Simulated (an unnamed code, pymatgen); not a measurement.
## Powder indexing, worked

The list is the powder pattern of one crystalline phase, taken with Cu Kα (mean) X-rays, λ = 1.54184 Å. Its formula is CsAl3P.

Simulated with pymatgen: kinematic powder X-ray diffraction, neutral independent atoms without anomalous dispersion, Lorentz-polarisation factor of an unpolarised beam without monochromator; isotropic B of 1.23 Å² (Cs), 1.63 Å² (P) and 2.02 Å² (Al). Listed are lines of intensity 0.1 or more between 10° and 105°, the first 20.

| 2θ (°) | I |
| --- | --- |
| 17.533 | 29.9 |
| 24.894 | 100.0 |
| 30.612 | 67.7 |
| 35.494 | 59.0 |
| 39.850 | 16.0 |
| 43.841 | 38.3 |
| 51.071 | 35.9 |
| 54.416 | 7.7 |
| 57.626 | 15.4 |
| 60.726 | 22.4 |
| 63.735 | 10.9 |
| 66.667 | 3.2 |
| 69.536 | 16.2 |
| 75.125 | 4.5 |
| 77.863 | 3.9 |
| 80.573 | 7.5 |
| 83.262 | 7.3 |
| 85.935 | 11.5 |
| 88.600 | 2.7 |
| 91.262 | 3.6 |

**Task.** Index the lines, give the cell and say what the absences tell of the space group.

Take 1/d² = (2 sin θ/λ)² for each line. The values are whole multiples N of one number, 0.039083 Å⁻², so the metric is cubic with N = h² + k² + l².

| 2θ (°) | 1/d² (Å⁻²) | N | hkl | a = d√N (Å) |
| --- | --- | --- | --- | --- |
| 17.533 | 0.03908 | 1 | 100 | 5.0583 |
| 24.894 | 0.07817 | 2 | 110 | 5.0583 |
| 30.612 | 0.11725 | 3 | 111 | 5.0583 |
| 35.494 | 0.15633 | 4 | 200 | 5.0583 |
| 39.850 | 0.19541 | 5 | 210 | 5.0583 |
| 43.841 | 0.23450 | 6 | 211 | 5.0583 |
| 51.071 | 0.31266 | 8 | 220 | 5.0583 |
| 54.416 | 0.35175 | 9 | 221, 300 | 5.0583 |
| 57.626 | 0.39083 | 10 | 310 | 5.0583 |
| 60.726 | 0.42992 | 11 | 311 | 5.0583 |
| 63.735 | 0.46901 | 12 | 222 | 5.0583 |
| 66.667 | 0.50808 | 13 | 320 | 5.0583 |
| 69.536 | 0.54717 | 14 | 321 | 5.0583 |
| 75.125 | 0.62533 | 16 | 400 | 5.0583 |
| 77.863 | 0.66442 | 17 | 322, 410 | 5.0583 |
| 80.573 | 0.70350 | 18 | 411, 330 | 5.0583 |
| 83.262 | 0.74259 | 19 | 331 | 5.0583 |
| 85.935 | 0.78166 | 20 | 420 | 5.0583 |
| 88.600 | 0.82075 | 21 | 421 | 5.0583 |
| 91.262 | 0.85983 | 22 | 332 | 5.0583 |

Cell: a = 5.0583 Å; volume 129.4 Å³.

In the true structure no condition holds for general hkl: the lattice is primitive. The space group sets no further condition on zones or rows. Absences alone leave P23, Pm-3, P432, P-43m and Pm-3m; intensities must choose among them.

In the model, 1 formula unit of CsAl3P fills the cell, 25.9 Å³ a site, density 3.14 g/cm³.

The pattern was computed from this structure, CsAl3P, Pm-3m (no. 221):

```
site  atom    x    y    z
  1a    Cs    0    0    0
  1b     P  1/2  1/2  1/2
  3c    Al  1/2  1/2    0
```

The structure is made up (other elements in a known structure type) and was relaxed with DFT (PBEsol) in that symmetry; it need not be stable.

Measured cost of the runs behind these results (CsAl3P), all on 4 threads of Intel Xeon Platinum 8375C at 2.90GHz (Ice Lake), shared host:

| program | run | level | atoms | k-mesh | cutoff | wall time |
| --- | --- | --- | --- | --- | --- | --- |
| pymatgen | X-ray powder pattern | – | – | – | – | 2.3 s |
| unnamed code | cell relaxation | PBEsol | 5 | 5×5×5 | 420 eV | 8.2 s |

[Logs are printed without paths, hosts, clocks, repeated set-up lines and the standing remarks that a program may print on its own settings, such as how far it seeks lower states.]

[A formula made up here can match a known compound.]
